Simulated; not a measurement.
# Lattice dynamics of BaTe (model cell, started as zinc blende), part 2 of 3

Aim: the vibrations of BaTe (model cell, started as zinc blende), their spectra, and whether the structure is stable.

DFT PBEsol, scalar-relativistic, plane waves, norm-conserving pseudopotentials.

So far. Step 3 (Tight relaxation): The forces vanish by symmetry and the pressure is -0.005 GPa, within the tolerances set. The cell now holds 57.18 Å³/atom. The relaxed cell has a = 7.705 Å (conventional setting).

The structure was built from a prototype and need not be the compound's stable phase.

## Step 4: Modes at Γ

The zone centre comes first: it holds the modes that light can see, as far as symmetry allows. The response to a homogeneous field gives the Born charges and the dielectric tensor, and its change with displacement the Raman tensors.

input.yaml reads:

```yaml
crystal:
  lattice:
    - [0.0, 3.8525925626, 3.8525925626]
    - [3.8525925626, 0.0, 3.8525925626]
    - [3.8525925626, 3.8525925626, 0.0]
  atoms:
    - { symbol: Ba, position: [0.0, 0.0, 0.0] }
    - { symbol: Te, position: [0.25, 0.25, 0.25] }
kpoints:
  mp_grid: { grid: [6, 6, 6] }
hamiltonian:
  xc: pbesol
  pseudopotentials: { kind: nc }
scf:
  occupations: { method: fixed }
output:
  eigenvalues: true
phonons:
  method: dfpt
  dielectric: true
  rigid_motions: translations
  raman: true
```

Started as:

```bash
$ dft run input.yaml --threads 4 --pin off --max-ram 7168MiB --backend cpu --events-out ev --progress --plain --runs-dir out
```

Numbers of over 12 decimals in the logs are rounded to 6 here.

Output:

```text
[...]
Crystal: 2 atoms, lattice volume = 114.364 Å³
Basis set: ecut = 1120 eV, 9721 PW (Γ), exchange–correlation on 120×120×120 points (8 copies of the dense FFT grid, shifted against one another)
Bands: 17, of which v1, the nominal top of the filled ones, is band 13 counted from 1 (12 counted from 0)
Symmetry: 24 space group operations
k-points: 46 of 216 (irreducible under 4 space group operations, time reversal used)
[...]
SCF iter   1: F=—  HF=-3612.103000 eV  |F-HF|=—  |Δ(HF+E_count)|=         —  Δρ=2.86e-2  dr2=1.80e0  ethr=3.10e-3  ⟨swp⟩=7.6  Hψ=4188  notcnv=0  defer=81
[...]
SCF iter   9: F=-3611.424713 eV  HF=-3611.424713 eV  |F-HF|=7.59e-11  |Δ(HF+E_count)|=   1.17e-9  Δρ=4.10e-7  dr2=9.99e-11  ethr=1.00e-12  ⟨swp⟩=21.1  Hψ=11234  notcnv=0
SCF 1 converged in 9 iterations: F = -3611.424713 eV  dr2 = 9.99e-11
NSCF: frozen V_eff on 2 k-points
DFPT response loops at Γ: preconditioner auto → none (the input reference at scf.mixing.eps_inf says where Resta's filter doesn't serve); β = 0.50; Broyden in place of MSR1
── the response to a field inside a basis, on 6×6×6 k-points: an SCF that follows is theirs, and a resumed run solves both again ──
Bands: 14, of which v1, the nominal top of the filled ones, is band 13 counted from 1 (12 counted from 0)
k-points: 28
[...]
Eigensolver: Dense (28 Hₖ)
SCF iter   1: F=—  HF=-3611.420129 eV  |F-HF|=—  |Δ(HF+E_count)|=         —  Δρ=5.23e-5  dr2=4.59e-7  ethr=1.00e-1
[...]
SCF iter   5: F=-3611.420131 eV  HF=-3611.420131 eV  |F-HF|=1.73e-11  |Δ(HF+E_count)|=  9.78e-11  Δρ=1.21e-7  dr2=5.40e-12  ethr=2.24e-12
SCF 1 converged in 5 iterations: F = -3611.420131 eV  dr2 = 5.40e-12
[...]
SCF converged after 9 iterations
Free energy (F): -3611.424713 eV
[...]
Internal energy: -3611.424713 eV  (E = F + TS)
E sigma→0 (E₀):  -3611.424713 eV
Fermi energy:    3.351434 eV
[...]
--- Band table (eV; the first three rows and the last of 46) ---
  k-point 0: bands = [... 9 lower, -5.4859, 2.8536, 2.8536, 2.8536, 5.8556, 7.5249, 7.5249, 9.3851]
  k-point 1: bands = [... 9 lower, -5.3974, 2.7132, 2.9079, 2.9079, 6.4050, 7.3882, 7.3882, 9.1587]
  k-point 2: bands = [... 9 lower, -5.2322, 2.5960, 3.0098, 3.0098, 7.2255, 7.4299, 7.4299, 8.3677]
  k-point 45: bands = [... 9 lower, -5.0700, 2.7021, 2.8623, 3.2601, 6.4057, 7.2009, 7.8987, 8.8933]
--- Phonons (Γ-DFPT): 2 representative perturbations + reference, on 46 of 216 k-points (Σ response iterations 7) ---
  k mesh reduced under 4 symmetry operations, with k and −k counted as one. Each operation leaves every solved perturbation unchanged. A smaller set is not considered because the run solves the response to a homogeneous field
  ASR residual: 1.410e-3 → 0.000e0 eV/Å²; symmetrization residual: 1.690e-5 eV/Å²
  ASR residual per site (eV/Å²): 1.28e-4 1.41e-3
  Γ frequencies (cm⁻¹): 0.00 0.00 0.00 110.12 110.12 110.12
  ε∞ (high-frequency dielectric tensor):
        4.076910     0.000000    -0.000000
        0.000000     4.076910     0.000000
       -0.000000     0.000000     4.076910
  ε⁰ (static dielectric tensor: ions relaxed, cell fixed):
        6.317214    -0.000000     0.000000
       -0.000000     6.317214    -0.000000
        0.000000    -0.000000     6.317214
  ε⁰ − ε∞ (ionic part):
        2.240303    -0.000000     0.000000
       -0.000000     2.240303    -0.000000
        0.000000    -0.000000     2.240303
  softest optical mode at Γ: 110.12 cm⁻¹; the repairs (sum rule, projections) moved no ω² at Γ by more than (1.79 cm⁻¹)²
  Born effective charges Z* (e; rows j = field, columns β = displacement):
    site 0:
         2.04365    0.00000    0.00000
        -0.00000    2.04365    0.00000
         0.00000    0.00000    2.04365
    site 1:
        -2.04365   -0.00000   -0.00000
         0.00000   -2.04365   -0.00000
        -0.00000   -0.00000   -2.04365
  Z* charge neutrality: 8.216e-4 e pre-enforcement
  solved inside a basis spanned on kpoints, on 6×6×6 k-points transformed towards the longest dipole: ε∞ is read to err by 1.2e-2, Z* by 1.9e-2 e (field_mesh: kpoints solves on kpoints); Z* is corrected for what the basis lacks
  Raman tensors (in the event stream and the table raman_tensors.tsv): an entry may err by 1.5e-2 Å², one of the second-order susceptibility by 1.0e-1 pm/V (basis, points and sum rule); their sum over the sites missed zero by 1.501e-4 Å² ahead of its enforcement
  optical modes at Γ without the LO–TO term, one row a degenerate level:
      ω (cm⁻¹)  modes    IR ((D/Å)²/amu)  static Raman (Å⁴/amu)  depolarisation
        110.12      3             4.3703                46.9562           0.750
  optical modes at Γ + LO–TO along q̂ = [1.0000, 0.0000, 0.0000]:
      ω (cm⁻¹)  modes    IR ((D/Å)²/amu)  static Raman (Å⁴/amu)  depolarisation
        110.12      2             2.9136                31.3041           0.750
        137.08      1             1.4568                 0.0167           0.750
  optical modes at Γ + LO–TO along q̂ = [0.0000, 1.0000, 0.0000]:
      ω (cm⁻¹)  modes    IR ((D/Å)²/amu)  static Raman (Å⁴/amu)  depolarisation
        110.12      2             2.9136                31.3041           0.750
        137.08      1             1.4568                 0.0167           0.750
  optical modes at Γ + LO–TO along q̂ = [0.0000, 0.0000, 1.0000]:
      ω (cm⁻¹)  modes    IR ((D/Å)²/amu)  static Raman (Å⁴/amu)  depolarisation
        110.12      2             2.9136                31.3041           0.750
        137.08      1             1.4568                 0.0167           0.750
```

It took 2.6 min on 4 threads of Intel Xeon Platinum 8488C (Sapphire Rapids), shared host; peak memory 2.2 GiB.

Reading the cycles: dr2 is the Hartree energy of the density residual (eV), the measure of convergence; HF is the Harris–Foulkes estimate of the energy, which meets the free energy F at convergence.

This step gave:

* sum-rule residual before enforcement: 0.001410 eV/Å²
* miss of the charge sum rule: 8.22e-4 e
* estimated error of the dielectric tensor: 0.01170
* estimated error of the Born charges: 0.01857 e
* point group: -43m
* highest optical mode at the zone centre (no LO-TO term): 110.1 cm⁻¹
* lowest optical zone-centre mode: 110.1 cm⁻¹
* mean high-frequency dielectric constant: 4.077
* largest Born charge (third of the trace): 2.044 e
* mean static dielectric constant: 6.317
* top of the zone-centre spectrum with the field: 137.1 cm⁻¹

Without the LO-TO term. Patterns of degenerate modes are one choice out of their space. The modes at Γ (shares of kinetic energy by element, %):

| mode | frequency (cm⁻¹) | symmetry | Ba % | Te % |
| --- | --- | --- | --- | --- |
| 1 | 0.0 | acoustic | 52 | 48 |
| 2 | 0.0 | acoustic | 52 | 48 |
| 3 | 0.0 | acoustic | 52 | 48 |
| 4 | 110.1 | T2 | 48 | 52 |
| 5 | 110.1 | T2 | 48 | 52 |
| 6 | 110.1 | T2 | 48 | 52 |

Displacements in mode 6 (110.1 cm⁻¹), the largest set to 1:
```
Ba1  0.00 -0.47 -0.93
Te2  0.00  0.51  1.00
```

Optical modes at the zone centre, without and with the macroscopic field of the longitudinal modes; each column is sorted by frequency, so a row need not hold one and the same mode. Modes with and without the field, by row:

| rank among optical modes | no field (cm⁻¹) | q along (1, 0, 0) (cm⁻¹) |
| --- | --- | --- |
| 1 | 110.1 | 110.1 |
| 2 | 110.1 | 110.1 |
| 3 | 110.1 | 137.1 |

Born charge (rows field, columns displacement) (e), principal values of the symmetric part by kind of site:

```
atom  atoms with these values    low  middle   high   mean
 Ba1                        1   2.04    2.04   2.04   2.04
 Te2                        1  -2.04   -2.04  -2.04  -2.04
```

In full for Te2:

```
-2.04  0.00  0.00
 0.00 -2.04  0.00
 0.00  0.00 -2.04
```

High-frequency dielectric tensor:

```
4.08 0.00 0.00
0.00 4.08 0.00
0.00 0.00 4.08
```

Static dielectric tensor (ions relaxed, fixed cell):

```
6.32 0.00 0.00
0.00 6.32 0.00
0.00 0.00 6.32
```

Transverse modes. Infrared lines, with heights relative to the strongest:

```csv
position (cm⁻¹),label,relative intensity
110,T2,100
```

Activity x (w_L - w)^4 (n + 1)/w, 532 nm, 300 K; modes without the macroscopic field alone. Lines of the Raman spectrum (strongest = 100):

```
position (cm⁻¹)  label  relative intensity
            110     T2                 100
```

Static second-order susceptibility (pm/V), twice the coefficient d of second-harmonic generation. Second order susceptibility, by row:

| field along | xx | yy | zz | yz | xz | xy |
| --- | --- | --- | --- | --- | --- | --- |
| x | 0 | 0 | 0 | 47.05 | 0 | 0 |
| y | 0 | 0 | 0 | 0 | 47.05 | 0 |
| z | 0 | 0 | 0 | 0 | 0 | 47.05 |

Before it was imposed, the acoustic sum rule was missed by 0.0014 eV/Å² and the charge sum rule by 8.2e-4 e. Small misses are needed for a sound result but don't prove that mesh and cutoff are converged. The lowest optical mode is real, 110 cm⁻¹.

## Step 5: The dispersion

Stability and thermal properties need the whole zone. Linear response on a 2×2×2 q mesh gives force constants as far as a supercell of that size would, and the tensors from the zone-centre run are typed in so that the long-range dipole term is interpolated apart.

input.yaml, the sections that differ from step 4:

```yaml
phonons:
  method: dfpt
  qmesh: [2, 2, 2]
  temperatures: { t_max: 1000, t_step: 50 }
  qpath:
    path:
      - [[0.0, 0.0, 0.0], [-0.5, -0.5, 0.0], [-0.375, -0.375, 0.25]]
      - [[-0.375, 0.0, 0.375], [0.0, 0.0, 0.0], [0.0, 0.0, 0.5], [-0.5, -0.25, 0.25], [-0.5, -0.5, 0.0]]
    npoints: 10
  non_analytic_term:
    high_frequency_dielectric_tensor: [[4.0769, 0.0, 0.0], [0.0, 4.0769, 0.0], [0.0, 0.0, 4.0769]]
    born_effective_charges:
      - { species: Ba, tensor: [[2.0436, 0.0, 0.0], [0.0, 2.0436, 0.0], [0.0, 0.0, 2.0436]] }
      - { species: Te, tensor: [[-2.0436, 0.0, 0.0], [0.0, -2.0436, 0.0], [0.0, 0.0, -2.0436]] }
    source: "zone-centre run at this cell"
# crystal, kpoints, hamiltonian, scf, output: as in step 4
```

Output:

```text
Warning: phonons: the dynamical matrix that this run interpolates holds no multipole term above the dipole-dipole one, and a site of this crystal is no centre of inversion, so its interpolated transverse optical and acoustic branches and sound speeds can stay off near Gamma, and the density of states and the thermodynamics with them. What a run solves at a wave vector of phonons.qpoints, Gamma apart, where the deck admits one, is free of this, and under fd what a larger phonons.supercell samples
[...]
Crystal: 2 atoms, lattice volume = 114.364 Å³
Basis set: ecut = 1120 eV, 9721 PW (Γ), exchange–correlation on 120×120×120 points (8 copies of the dense FFT grid, shifted against one another)
Bands: 17, of which v1, the nominal top of the filled ones, is band 13 counted from 1 (12 counted from 0)
Symmetry: 24 space group operations
k-points: 16 of 216 (time reversal used)
[...]
SCF iter   1: F=—  HF=-3612.103053 eV  |F-HF|=—  |Δ(HF+E_count)|=         —  Δρ=2.86e-2  dr2=1.80e0  ethr=3.10e-3  ⟨swp⟩=7.6  Hψ=1455  notcnv=0  defer=25
[...]
SCF iter   9: F=-3611.424713 eV  HF=-3611.424713 eV  |F-HF|=9.09e-12  |Δ(HF+E_count)|=  1.86e-10  Δρ=3.69e-8  dr2=2.09e-12  ethr=1.00e-12  ⟨swp⟩=20.9  Hψ=3392  notcnv=0
SCF 1 converged in 9 iterations: F = -3611.424713 eV  dr2 = 2.09e-12
[...]
DFPT response loops at q = (0, 0, 0) (fractional): preconditioner auto → none (the input reference at scf.mixing.eps_inf says where Resta's filter doesn't serve); β = 0.50; Broyden in place of MSR1
[...]
SCF converged after 9 iterations
Free energy (F): -3611.424713 eV
[...]
Internal energy: -3611.424713 eV  (E = F + TS)
E sigma→0 (E₀):  -3611.424713 eV
Fermi energy:    3.351431 eV
[...]
--- Band table (eV; the first three rows and the last of 16) ---
  k-point 0: bands = [... 9 lower, -5.4859, 2.8536, 2.8536, 2.8536, 5.8556, 7.5249, 7.5249, 9.3851]
  k-point 1: bands = [... 9 lower, -5.3974, 2.7132, 2.9079, 2.9079, 6.4050, 7.3882, 7.3882, 9.1587]
  k-point 2: bands = [... 9 lower, -5.2322, 2.5960, 3.0098, 3.0098, 7.2255, 7.4299, 7.4299, 8.3677]
  k-point 15: bands = [... 9 lower, -5.0437, 2.5105, 3.0461, 3.3514, 6.2102, 7.1478, 8.1654, 8.4978]
--- Phonons (Γ-DFPT): 2 representative perturbations + reference (Σ response iterations 5) ---
  ASR residual: 1.183e-4 → 0.000e0 eV/Å²; symmetrization residual: 1.129e-5 eV/Å²
  ASR residual per site (eV/Å²): 1.18e-4 2.34e-6
  Γ frequencies (cm⁻¹): 0.00 0.00 0.00 110.12 110.12 110.12
--- Phonons (arbitrary-q DFPT): 3 irreducible q on the 2×2×2 mesh ---
  q = [0.0000, 0.0000, 0.0000] (star 1, of the zone-centre solve; hermiticity 7.66e-6, symmetrization 9.63e-15): -0.00 0.00 0.00 110.12 110.12 110.12
  q = [0.0000, 0.0000, -0.5000] (star 4, 2 solved perturbations on 68 of 216 k-point pairs; hermiticity 1.07e-5, symmetrization 3.90e-7, the responses' own estimated error 4.0e-4 eV/Å²): 14.77 14.77 82.13 108.39 109.12 109.12
  q = [0.0000, -0.5000, -0.5000] (star 3, 4 solved perturbations in 152 linear systems a pass and spin channel, the states on 46 of 216 k-point pairs; hermiticity 8.55e-6, symmetrization 2.73e-7, the responses' own estimated error 4.5e-4 eV/Å²): 28.81 28.81 93.86 99.53 106.87 106.87
  sum rule: each row above includes the acoustic sum rule's correction from the zone centre's row sums; it moved no ω² by more than (0.48 cm⁻¹)²
  mesh force constants: q→R imaginary residual 1.63e-17; ASR residual 1.183e-4 → 0.000e0 eV/Å²; symmetrization residual 2.220e-15 eV/Å²
  interpolated dispersion: 63 rows × 6 modes
  density of states and harmonic sums: on the 14×14×14 q-mesh, interpolated from the force constants of a 2×2×2 supercell (with the dipole–dipole term of supplied tensors)
  largest difference from the sums on the solved wave vectors: F 7.45e-2 eV, S 1.07e-4 and C_V 3.22e-5 eV/K
  zero-point energy: 0.028083 eV/cell   skipped modes (ω ≤ 0): 3   left out of the sums: 1.82e-4 of the cell's modes: C_V's classical limit lies that fraction below 3 k_B per atom; for a crystal, a wire or a layer, F and S can be off by more, and a phonons.interpolated_qmesh denser along its periods is the remedy for the sampling
```

Elapsed: 47 s, on 4 threads; peak memory 1.8 GiB.

Numbers from this step:

```yaml
sum_rule_residual_before_enforcement: 1.18e-4 eV/Å²
lowest_frequency_on_the_path: 0 cm⁻¹
highest_frequency_on_the_path_or_at_a_solved_wavevector: 137.1 cm⁻¹
mean_frequency: 75.5 cm⁻¹
debye_temperature_second_moment: 157 K
logarithmic_mean_frequency: 61.7 cm⁻¹
lowest_mode_on_the_q_mesh_acoustic_modes_at_gamma_apart: 14.77 cm⁻¹
zero_point_energy_per_atom: 14.04 meV
heat_capacity_at_300_k: 24.60 J/(mol atoms K)
vibrational_entropy_at_300_k: 55.47 J/(mol atoms K)
```

Frequencies (cm⁻¹) solved at each irreducible wavevector; negative means imaginary. Frequencies by wavevector, by row:

```
q in reciprocal lattice units  star  mode 1  mode 2  mode 3  mode 4  mode 5  mode 6
                        0 0 0     1       0       0       0   110.1   110.1   110.1
                     0 0 -0.5     4    14.8    14.8    82.1   108.4   109.1   109.1
                  0 -0.5 -0.5     3    28.8    28.8    93.9    99.5   106.9   106.9
```

Interpolated from a 2×2×2 q mesh, with the LO-TO term (at Γ the limit along the path; where Γ stands inside the path, tables give the limit on arrival). The phonon branches at the labelled points (cm⁻¹):

```
    point  branch 1  branch 2  branch 3  branch 4  branch 5  branch 6
        Γ         0         0         0       110       110       137
  halfway        18        18        54       109       109       126
        X        29        29        94       100       107       107
  halfway        28        35        91        97       107       110
        U        25        46        83        96       108       113
jump to K        25        46        83        96       108       113
  halfway        13        34        53       110       111       120
        Γ         0         0         0       110       110       137
  halfway        10        10        54       110       110       126
        L        15        15        82       108       109       109
  halfway        23        40        78       101       109       113
        W        40        40        85        90       110       111
  halfway        34        34        89        94       109       110
        X        29        29        94       100       107       107
```

The phonon branches as a text plot (rows in cm⁻¹):

```
    134 |****                       *******
    129 |    **                  ***       *
    123 |      **               *           **
    117 |        *                            *
    111 |*******  **   ****************************************
    106 |       ***************                  *****        ***
    100 |            **     *                         **       **
     94 |            *******                            *   *****
     89 |           *  **                                ******
     83 |         **     **                     *****    ***
     77 |                  *                   *     ****
     71 |        *          *                 *
     66 |       *            **
     60 |                      *             *
     54 |      *                *           *
     49 |                 ***
     43 |    **         **   *** *         *          ****
     37 |              *          **                 *   *****
     31 |   *        **         *         *         *   *     ***
     26 |        ****  *****     *  *                  *
     20 |  *   **           ***   **     *         ****
     14 | *  **                **   **  *    *******
      9 |  **                    *** *    ***
      3 |**                         ******
         Γ           X  U|K            Γ         L        W     X
```

Tetrahedra on a 14×14×14 mesh, mean over bins of 2 cm-1. Interpolated from a 2×2×2 q mesh. Phonon density of states against wavenumber; read off at these points:

```csv
wavenumber (cm⁻¹),phonon density of states (1/cm⁻¹/cell)
1.0,2.1e-4
5.0,0.0042
9.0,0.0150
13.0,0.0353
15.0,0.0585
19.0,0.0705
23.0,0.0720
27.0,0.0739
31.0,0.0535
35.0,0.0426
37.0,0.0420
41.0,0.0450
45.0,0.0460
49.0,0.0113
53.0,0.00844
57.0,0.0110
59.0,0.0123
63.0,0.0162
67.0,0.0212
71.0,0.0283
75.0,0.0433
77.0,0.0701
79.0,0.0500
81.0,0.0309
85.0,0.0132
89.0,0.0053
93.0,0.00895
97.0,0.0369
101.0,0.0409
103.0,0.0432
107.0,0.114
109.0,0.569
111.0,0.215
115.0,0.0313
119.0,0.0197
123.0,0.0158
125.0,0.0140
129.0,0.0107
133.0,0.00702
137.0,1.4e-4
```

(Part 2 of 3 ends here.)

[Logs are printed without paths, hosts, clocks, repeated set-up lines and the standing remarks that a program may print on its own settings, such as how far it seeks lower states.]

[Hosts, paths, dates, database ids (printed as entryN), source tags and the programs' standing remarks are cut or masked in the printed files.]
